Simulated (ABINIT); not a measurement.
# AlH3 (Pm-3m): from the cell to the phonon bands

How does AlH3 (Pm-3m) vibrate, and is this structure a minimum?

Main program and level: ABINIT 10.8.3; DFT LDA, scalar-relativistic, plane waves, PseudoDojo stringent norm-conserving pseudopotentials.

The structure was built from a prototype and need not be the compound's stable phase.

## Step 1: Starting point

The structure is cubic, space group Pm-3m (No. 221). Conventional cell: a = 3.754 Å, b = 3.754 Å, c = 3.754 Å, α = 90.00°, β = 90.00°, γ = 90.00°. Nearest to Al lie 6 H at 1.88 Å. Nearest to H lie 2 Al at 1.88 Å. Farther neighbours are not listed.

## Step 2: A first look

A first run with smearing and empty bands tells whether the crystal has a gap, which decides between fixed occupations and smearing later on.

probe.abi reads:

```
# ground state
tolvrs 1.0d-08
prtden 1
prtwf 1

# basis, mesh and filling
ecut 31.0
ngkpt 6 6 6
nshiftk 1
shiftk 0.0 0.0 0.0
istwfk *1
occopt 7
tsmear 0.005
nband 8
nstep 100
diemac 9.0
prtebands 0
prtgsr 0
useylm 1

# cell and atoms
acell 7.093842899 7.093842899 7.093842899
rprim 
    1.0 0.0 0.0
    0.0 1.0 0.0
    0.0 0.0 1.0
ntypat 2
znucl 13 1
natom 4
typat 1 2 2 2
xred 
    0.0 0.0 0.0
    0.5 0.0 0.0
    0.0 0.5 0.0
    0.0 0.0 0.5
pp_dirpath "./pseudo"
pseudos "Al.upf, H.upf"
```

Command:

```
$ OMP_NUM_THREADS=1 mpirun -n 2 abinit probe.abi > probe.log
```

Numbers of over 12 decimals in the logs are rounded to 6 here.

probe.abo, the main output file:

```text
[banners, grids, parts of the stress and lines that vanish by symmetry left out]
- input  file    -> probe.abi
- output file    -> probe.abo
- root for input  files -> probei
[...]
Symmetries : space group Pm -3 m (#221); Bravais cP (primitive cubic)
[...]
mpw =        3016          nfft =       46656          nkpt =          20
[...]
== DATASET  1 ==================================================================
[...]
cutoff_energies: {ecut:  31.0, pawecutdg:  -1.0, }
[...]
ETOT  1  -4.041847    -4.042E+00 2.472E-02 3.138E+01
 ETOT  2  -4.059163    -1.732E-02 2.023E-03 4.543E-01
 ETOT  3  -4.059365    -2.018E-04 6.903E-04 4.869E-03
 ETOT  4  -4.059365    -4.457E-07 7.792E-04 3.172E-04
 ETOT  5  -4.059365    -1.183E-08 8.760E-05 1.252E-05
 ETOT  6  -4.059365    -7.498E-10 1.181E-04 6.402E-08
 ETOT  7  -4.059365    -4.854E-12 2.647E-05 2.567E-10
 At SCF step    7       vres2   =  2.57E-10 < tolvrs=  1.00E-08 =>converged.
[...]
sigma(1 1)=  3.78343076E-04  sigma(3 2)=  0.00000000E+00
  sigma(2 2)=  3.78343076E-04  sigma(3 1)=  0.00000000E+00
  sigma(3 3)=  3.78343076E-04  sigma(2 1)=  0.00000000E+00
[...]
convergence: {deltae: -4.854E-12, res2:  2.567E-10, residm:  2.647E-05, diffor: null, }
etotal    :  -4.05936543E+00
[...]
sigma(1 1)=  3.78343076E-04  sigma(3 2)=  0.00000000E+00
  sigma(2 2)=  3.78343076E-04  sigma(3 1)=  0.00000000E+00
  sigma(3 3)=  3.78343076E-04  sigma(2 1)=  0.00000000E+00
[...]
- sigma(1 1)=  1.11312376E+01  sigma(3 2)=  0.00000000E+00
- sigma(2 2)=  1.11312376E+01  sigma(3 1)=  0.00000000E+00
- sigma(3 3)=  1.11312376E+01  sigma(2 1)=  0.00000000E+00
[...]
fcart     -0.0000000000E+00 -0.0000000000E+00 -0.0000000000E+00
           strten      3.7834307645E-04  3.7834307645E-04  3.7834307645E-04
================================================================================

[key lines of the parts left out:]
pressure_GPa:  -1.1131E+01
```

It took 6.8 s on 2 MPI ranks of Intel Xeon at 2.70GHz, shared host; 13 s of CPU time.

Read from the output:

```
volume per atom   : 13.22 Å³
pressure          : -11.13 GPa
gap on the k-mesh : 0 eV
```

No gap opens on this mesh, so smearing is kept; the printed pressure holds the stress of the finite basis too.

## Step 3: Rough relaxation

The typed start is rough, so a first relaxation with smearing and loose thresholds takes it towards rest cheaply.

prerelax.abi reads:

```
# relaxation
ionmov 2
optcell 2
dilatmx 1.15
chkdilatmx 0
ntime 40
tolmxf 3.0d-04
tolvrs 1.0d-10
prtwf 0
prtden 0
chksymtnons 0

# basis, mesh and filling
ecut 32.0
ecutsm 3.0
ngkpt 4 4 4
nshiftk 1
shiftk 0.0 0.0 0.0
istwfk *1
occopt 7
tsmear 0.005
nband 8
nstep 100
diemac 1000000.0
prtebands 0
prtgsr 0
useylm 1

# cell and atoms
acell 7.093842899 7.093842899 7.093842899
rprim 
    1.0 0.0 0.0
    0.0 1.0 0.0
    0.0 0.0 1.0
ntypat 2
znucl 13 1
natom 4
typat 1 2 2 2
xred 
    0.0 0.0 0.0
    0.5 0.0 0.0
    0.0 0.5 0.0
    0.0 0.0 0.5
pp_dirpath "./pseudo"
pseudos "Al.upf, H.upf"
```

Command:

```
$ OMP_NUM_THREADS=1 mpirun -n 2 abinit prerelax.abi > prerelax.log
```

prerelax.abo, the main output file:

```text
[banners, grids, parts of the stress and lines that vanish by symmetry left out]
- input  file    -> prerelax.abi
- output file    -> prerelax.abo
- root for input  files -> prerelaxi
[...]
Symmetries : space group Pm -3 m (#221); Bravais cP (primitive cubic)
[...]
mpw =        4713          nfft =       91125          nkpt =          10
[...]
== DATASET  1 ==================================================================
[...]
cutoff_energies: {ecut:  32.0, pawecutdg:  -1.0, }
[...]
ETOT  1  -4.042225    -4.042E+00 2.287E-02 6.061E+01
 ETOT  2  -4.059866    -1.764E-02 5.152E-03 4.777E-01
 ETOT  3  -4.059973    -1.068E-04 4.234E-03 1.054E-02
 ETOT  4  -4.059974    -4.488E-07 2.242E-03 9.473E-04
 ETOT  5  -4.059974    -2.486E-08 5.347E-04 3.593E-05
[...]
At SCF step    8       vres2   =  3.85E-11 < tolvrs=  1.00E-10 =>converged.
[...]
ETOT  6  -4.081617    -3.206E-13 5.486E-14 1.558E-11
 At SCF step    6       vres2   =  1.56E-11 < tolvrs=  1.00E-10 =>converged.
[...]
sigma(1 1)= -2.21433601E-07  sigma(3 2)=  0.00000000E+00
  sigma(2 2)= -2.21433601E-07  sigma(3 1)=  0.00000000E+00
  sigma(3 3)= -2.21433601E-07  sigma(2 1)=  0.00000000E+00
[...]
convergence: {deltae: -3.206E-13, res2:  1.558E-11, residm:  5.486E-14, diffor: null, }
etotal    :  -4.08161695E+00
[...]
At Broyd/MD step   6, gradients are converged :
[...]
sigma(1 1)= -2.21433601E-07  sigma(3 2)=  0.00000000E+00
  sigma(2 2)= -2.21433601E-07  sigma(3 1)=  0.00000000E+00
  sigma(3 3)= -2.21433601E-07  sigma(2 1)=  0.00000000E+00
[...]
- sigma(1 1)= -6.51480147E-03  sigma(3 2)=  0.00000000E+00
- sigma(2 2)= -6.51480147E-03  sigma(3 1)=  0.00000000E+00
- sigma(3 3)= -6.51480147E-03  sigma(2 1)=  0.00000000E+00
[...]
fcart     -0.0000000000E+00 -0.0000000000E+00 -0.0000000000E+00
           strten     -2.2143360122E-07 -2.2143360122E-07 -2.2143360122E-07
================================================================================

[key lines of the parts left out:]
pressure_GPa:   6.5148E-03
Total energy (etotal) [Ha]= -4.08161694944620E+00
```

Run time: 34 s. Hardware: 2 MPI ranks.

Relaxation path:

| step | energy less that of the first step (eV) | largest force (eV/Å) | volume (Å³) |
| --- | --- | --- | --- |
| 1 | 0.0000 | 0.0000 | 52.90 |
| 2 | -0.1140 | 0.0000 | 51.17 |
| 3 | -0.5286 | 0.0000 | 35.47 |
| 4 | -0.5842 | 0.0000 | 39.77 |
| 5 | -0.5889 | 0.0000 | 38.85 |
| 6 | -0.5889 | 0.0000 | 38.75 |

| conventional cell, symmetrised | before | after | change |
| --- | --- | --- | --- |
| a (Å) | 3.754 | 3.384 | -9.9 % |
| b (Å) | 3.754 | 3.384 | -9.9 % |
| c (Å) | 3.754 | 3.384 | -9.9 % |
| volume (Å³/atom) | 13.22 | 9.69 | -26.7 % |

Final coordinates:

```cif
data_structure
_symmetry_space_group_name_H-M 'P 1'
_symmetry_Int_Tables_number 1
_cell_length_a 3.3840
_cell_length_b 3.3840
_cell_length_c 3.3840
_cell_angle_alpha 90.000
_cell_angle_beta 90.000
_cell_angle_gamma 90.000
_cell_volume 38.75
loop_
_atom_site_label
_atom_site_type_symbol
_atom_site_fract_x
_atom_site_fract_y
_atom_site_fract_z
_atom_site_occupancy
Al1 Al 0.00000 0.00000 0.00000 1
H2 H 0.50000 0.00000 0.00000 1
H3 H 0.00000 0.50000 0.00000 1
H4 H 0.00000 0.00000 0.50000 1
```

Numbers from this step:

```yaml
volume_per_atom: 9.688 Å³
pressure: 0.006515 GPa
gap_on_the_k_mesh: 0.4125 eV
```

The volume changes by -26.7 % in this run and stands -26.7 % from the first cell.

## Step 4: Rough relaxation

The cell changed much, so the rough relaxation is repeated on a basis made for the new cell.

prerelax.abi, as its differences from that of step 3:

```diff
@@ -15,3 +15,3 @@
 ecutsm 3.0
-ngkpt 4 4 4
+ngkpt 6 6 6
 nshiftk 1
@@ -29,3 +29,3 @@
 # cell and atoms
-acell 7.093842899 7.093842899 7.093842899
+acell 6.394779362 6.394779362 6.394779362
 rprim
```

prerelax.abo, the main output file:

```text
[banners, grids, parts of the stress and lines that vanish by symmetry left out]
- input  file    -> prerelax.abi
- output file    -> prerelax.abo
- root for input  files -> prerelaxi
[...]
Symmetries : space group Pm -3 m (#221); Bravais cP (primitive cubic)
[...]
mpw =        3468          nfft =       64000          nkpt =          20
[...]
== DATASET  1 ==================================================================
[...]
cutoff_energies: {ecut:  32.0, pawecutdg:  -1.0, }
[...]
ETOT  1  -4.067545    -4.068E+00 1.481E-02 5.069E+01
 ETOT  2  -4.081687    -1.414E-02 2.753E-03 8.041E-01
 ETOT  3  -4.081725    -3.826E-05 1.486E-03 1.394E-01
 ETOT  4  -4.081730    -4.747E-06 7.892E-04 1.614E-03
 ETOT  5  -4.081730    -4.605E-08 4.280E-04 3.168E-06
 ETOT  6  -4.081730    -1.313E-10 1.279E-04 9.291E-08
 ETOT  7  -4.081730    -1.205E-12 7.235E-05 1.209E-09
 ETOT  8  -4.081730    -1.812E-13 2.543E-05 1.856E-12
 At SCF step    8       vres2   =  1.86E-12 < tolvrs=  1.00E-10 =>converged.
[...]
sigma(1 1)=  2.24042687E-08  sigma(3 2)=  0.00000000E+00
  sigma(2 2)=  2.24042687E-08  sigma(3 1)=  0.00000000E+00
  sigma(3 3)=  2.24042687E-08  sigma(2 1)=  0.00000000E+00
[...]
convergence: {deltae: -1.812E-13, res2:  1.856E-12, residm:  2.543E-05, diffor: null, }
etotal    :  -4.08173027E+00
[...]
At Broyd/MD step   1, gradients are converged :
[...]
sigma(1 1)=  2.24042687E-08  sigma(3 2)=  0.00000000E+00
  sigma(2 2)=  2.24042687E-08  sigma(3 1)=  0.00000000E+00
  sigma(3 3)=  2.24042687E-08  sigma(2 1)=  0.00000000E+00
[...]
- sigma(1 1)=  6.59156343E-04  sigma(3 2)=  0.00000000E+00
- sigma(2 2)=  6.59156343E-04  sigma(3 1)=  0.00000000E+00
- sigma(3 3)=  6.59156343E-04  sigma(2 1)=  0.00000000E+00
[...]
fcart     -0.0000000000E+00 -0.0000000000E+00 -0.0000000000E+00
           strten      2.2404268717E-08  2.2404268717E-08  2.2404268717E-08
================================================================================

[key lines of the parts left out:]
pressure_GPa:  -6.5916E-04
Total energy (etotal) [Ha]= -4.08173026808243E+00
```

The job ended after 9.8 s (2 MPI ranks; 19 s of CPU time).

Little changed from the start: no atom moved by 0.005 Å and no cell edge by 0.1 %.

Numbers from this step:

- pressure: -6.59e-4 GPa
- gap on the k-mesh: 0.4142 eV

The volume changes by +0.0 % in this run and stands -26.7 % from the first cell.

## Step 5: Relaxation

The harmonic expansion needs vanishing forces, and a free crystal bears no stress, so cell and atoms are brought to rest. Stress is more sensitive to the basis than forces are: the last 3 Ha under the cutoff are smoothed with ecutsm, and the cutoff is raised above that of the later runs.

relax.abi reads:

```
# relaxation
ionmov 2
optcell 2
dilatmx 1.08
ntime 40
tolmxf 1.0d-05
tolvrs 1.0d-14
prtwf 0
prtden 0
chksymtnons 0

# basis, mesh and filling
ecut 39.0
ecutsm 3.0
ngkpt 8 8 8
nshiftk 1
shiftk 0.0 0.0 0.0
istwfk *1
occopt 3
tsmear 0.01
nband 8
nstep 100
diemac 1000000.0
prtebands 0
prtgsr 0
useylm 1

# cell and atoms
acell 6.394779362 6.394779362 6.394779362
rprim 
    1.0 0.0 0.0
    0.0 1.0 0.0
    0.0 0.0 1.0
ntypat 2
znucl 13 1
natom 4
typat 1 2 2 2
xred 
    0.0 0.0 0.0
    0.5 0.0 0.0
    0.0 0.5 0.0
    0.0 0.0 0.5
pp_dirpath "./pseudo"
pseudos "Al.upf, H.upf"
```

Command:

```
$ OMP_NUM_THREADS=1 mpirun -n 2 abinit relax.abi > relax.log
```

relax.abo, the main output file:

```text
[banners, grids, parts of the stress and lines that vanish by symmetry left out]
- input  file    -> relax.abi
- output file    -> relax.abo
- root for input  files -> relaxi
[...]
Symmetries : space group Pm -3 m (#221); Bravais cP (primitive cubic)
[...]
mpw =        3887          nfft =       64000          nkpt =          35
[...]
== DATASET  1 ==================================================================
[...]
cutoff_energies: {ecut:  39.0, pawecutdg:  -1.0, }
[...]
ETOT  1  -4.065188    -4.065E+00 5.755E-02 5.044E+01
 ETOT  2  -4.082088    -1.690E-02 3.706E-03 7.694E-01
 ETOT  3  -4.082125    -3.693E-05 7.476E-04 1.315E-01
 ETOT  4  -4.082129    -4.559E-06 4.107E-04 1.764E-03
 ETOT  5  -4.082129    -4.887E-08 2.520E-04 4.779E-06
[...]
At SCF step   10       vres2   =  2.91E-17 < tolvrs=  1.00E-14 =>converged.
[...]
sigma(1 1)= -5.69702822E-06  sigma(3 2)=  0.00000000E+00
  sigma(2 2)= -5.69702822E-06  sigma(3 1)=  0.00000000E+00
  sigma(3 3)= -5.69702822E-06  sigma(2 1)=  0.00000000E+00
[...]
convergence: {deltae:  7.638E-14, res2:  2.912E-17, residm:  2.742E-05, diffor: null, }
etotal    :  -4.08212933E+00
[...]
ETOT  1  -4.082130    -4.082E+00 1.008E-05 4.903E-04
[...]
At SCF step    7       vres2   =  2.82E-15 < tolvrs=  1.00E-14 =>converged.
[...]
sigma(1 1)= -4.65050991E-06  sigma(3 2)=  0.00000000E+00
  sigma(2 2)= -4.65050991E-06  sigma(3 1)=  0.00000000E+00
  sigma(3 3)= -4.65050991E-06  sigma(2 1)=  0.00000000E+00
[...]
convergence: {deltae:  2.931E-14, res2:  2.819E-15, residm:  2.807E-07, diffor: null, }
etotal    :  -4.08213003E+00
[...]
ETOT  1  -4.082130    -4.082E+00 3.762E-07 9.737E-03
[...]
ETOT  7  -4.082131    -1.323E-13 5.038E-09 5.573E-14
 ETOT  8  -4.082131     5.684E-14 1.750E-08 4.485E-16
 At SCF step    8       vres2   =  4.48E-16 < tolvrs=  1.00E-14 =>converged.
[...]
sigma(1 1)= -1.18429813E-08  sigma(3 2)=  0.00000000E+00
  sigma(2 2)= -1.18429813E-08  sigma(3 1)=  0.00000000E+00
  sigma(3 3)= -1.18429813E-08  sigma(2 1)=  0.00000000E+00
[...]
convergence: {deltae:  5.684E-14, res2:  4.485E-16, residm:  1.750E-08, diffor: null, }
etotal    :  -4.08213142E+00
[...]
At Broyd/MD step   3, gradients are converged :
[...]
sigma(1 1)= -1.18429813E-08  sigma(3 2)=  0.00000000E+00
  sigma(2 2)= -1.18429813E-08  sigma(3 1)=  0.00000000E+00
  sigma(3 3)= -1.18429813E-08  sigma(2 1)=  0.00000000E+00
[...]
- sigma(1 1)= -3.48432539E-04  sigma(3 2)=  0.00000000E+00
- sigma(2 2)= -3.48432539E-04  sigma(3 1)=  0.00000000E+00
- sigma(3 3)= -3.48432539E-04  sigma(2 1)=  0.00000000E+00
[...]
fcart     -0.0000000000E+00 -0.0000000000E+00 -0.0000000000E+00
           strten     -1.1842981272E-08 -1.1842981272E-08 -1.1842981272E-08
================================================================================

[key lines of the parts left out:]
pressure_GPa:   3.4843E-04
Total energy (etotal) [Ha]= -4.08213141770977E+00
```

Run time: 41 s. Hardware: 2 MPI ranks.

Little changed from the start: no atom moved by 0.005 Å and no cell edge by 0.1 %.

Numbers from this step:

```
volume per atom   : 9.715 Å³
pressure          : 3.48e-4 GPa
gap on the k-mesh : 0.4084 eV
```

The volume changes by +0.3 % in this run and stands -26.5 % from the first cell.

## Step 6: Self-consistent run for the response

First-order wavefunctions inherit every error of the ground state, hence the very tight tolvrs. Smearing stays on, as the first look found no gap above 0.3 eV.

gs.abi reads:

```
# ground state
tolvrs 1.0d-16
prtden 1
prtwf 1

# basis, mesh and filling
ecut 31.0
ngkpt 8 8 8
nshiftk 1
shiftk 0.0 0.0 0.0
istwfk *1
occopt 3
tsmear 0.01
nband 8
nstep 100
diemac 1000000.0
prtebands 0
prtgsr 0
useylm 1

# cell and atoms
acell 6.400742674 6.400742674 6.400742674
rprim 
    1.0 0.0 0.0
    0.0 1.0 0.0
    0.0 0.0 1.0
ntypat 2
znucl 13 1
natom 4
typat 1 2 2 2
xred 
    0.0 0.0 0.0
    0.5 0.0 0.0
    0.0 0.5 0.0
    0.0 0.0 0.5
pp_dirpath "./pseudo"
pseudos "Al.upf, H.upf"
```

Command:

```
$ OMP_NUM_THREADS=1 mpirun -n 2 abinit gs.abi > gs.log
```

gs.abo, the main output file:

```text
[banners, grids, parts of the stress and lines that vanish by symmetry left out]
- input  file    -> gs.abi
- output file    -> gs.abo
- root for input  files -> gsi
[...]
Symmetries : space group Pm -3 m (#221); Bravais cP (primitive cubic)
[...]
mpw =        2192          nfft =       46656          nkpt =          35
[...]
== DATASET  1 ==================================================================
[...]
cutoff_energies: {ecut:  31.0, pawecutdg:  -1.0, }
[...]
ETOT  1  -4.065667    -4.066E+00 2.740E-02 3.676E+01
 ETOT  2  -4.081902    -1.624E-02 2.998E-03 6.162E-01
 ETOT  3  -4.081946    -4.394E-05 1.278E-03 1.037E-01
 ETOT  4  -4.081951    -5.037E-06 9.941E-04 1.183E-03
 ETOT  5  -4.081951    -4.141E-08 1.219E-04 3.117E-06
[...]
ETOT  9  -4.081951    -2.300E-13 1.732E-05 1.172E-14
 ETOT 10  -4.081951     2.061E-13 1.510E-05 2.666E-17
 At SCF step   10       vres2   =  2.67E-17 < tolvrs=  1.00E-16 =>converged.
[...]
sigma(1 1)=  4.68224900E-06  sigma(3 2)=  0.00000000E+00
  sigma(2 2)=  4.68224900E-06  sigma(3 1)=  0.00000000E+00
  sigma(3 3)=  4.68224900E-06  sigma(2 1)=  0.00000000E+00
[...]
convergence: {deltae:  2.061E-13, res2:  2.666E-17, residm:  1.510E-05, diffor: null, }
etotal    :  -4.08195067E+00
[...]
sigma(1 1)=  4.68224900E-06  sigma(3 2)=  0.00000000E+00
  sigma(2 2)=  4.68224900E-06  sigma(3 1)=  0.00000000E+00
  sigma(3 3)=  4.68224900E-06  sigma(2 1)=  0.00000000E+00
[...]
- sigma(1 1)=  1.37756522E-01  sigma(3 2)=  0.00000000E+00
- sigma(2 2)=  1.37756522E-01  sigma(3 1)=  0.00000000E+00
- sigma(3 3)=  1.37756522E-01  sigma(2 1)=  0.00000000E+00
[...]
fcart     -0.0000000000E+00 -0.0000000000E+00 -0.0000000000E+00
           strten      4.6822490034E-06  4.6822490034E-06  4.6822490034E-06
================================================================================

[key lines of the parts left out:]
pressure_GPa:  -1.3776E-01
```

Run time: 11 s. Hardware: 2 MPI ranks; 22 s of CPU time.

This step gave:

```
pressure          : -0.1378 GPa
gap on the k-mesh : 0.4074 eV
```

The cell stands at -0.14 GPa: the relaxation ran with a smoothed and higher cutoff, and the difference is a stress of the finite basis.

(Part 1 of 7 ends here.)

[Host names and launcher messages were left out of these logs when they were recorded.]

[Logs are printed without paths, hosts, clocks, repeated set-up lines and the standing remarks that a program may print on its own settings, such as how far it seeks lower states.]

[Hosts, paths, dates, database ids (printed as entryN), source tags and the programs' standing remarks are cut or masked in the printed files.]
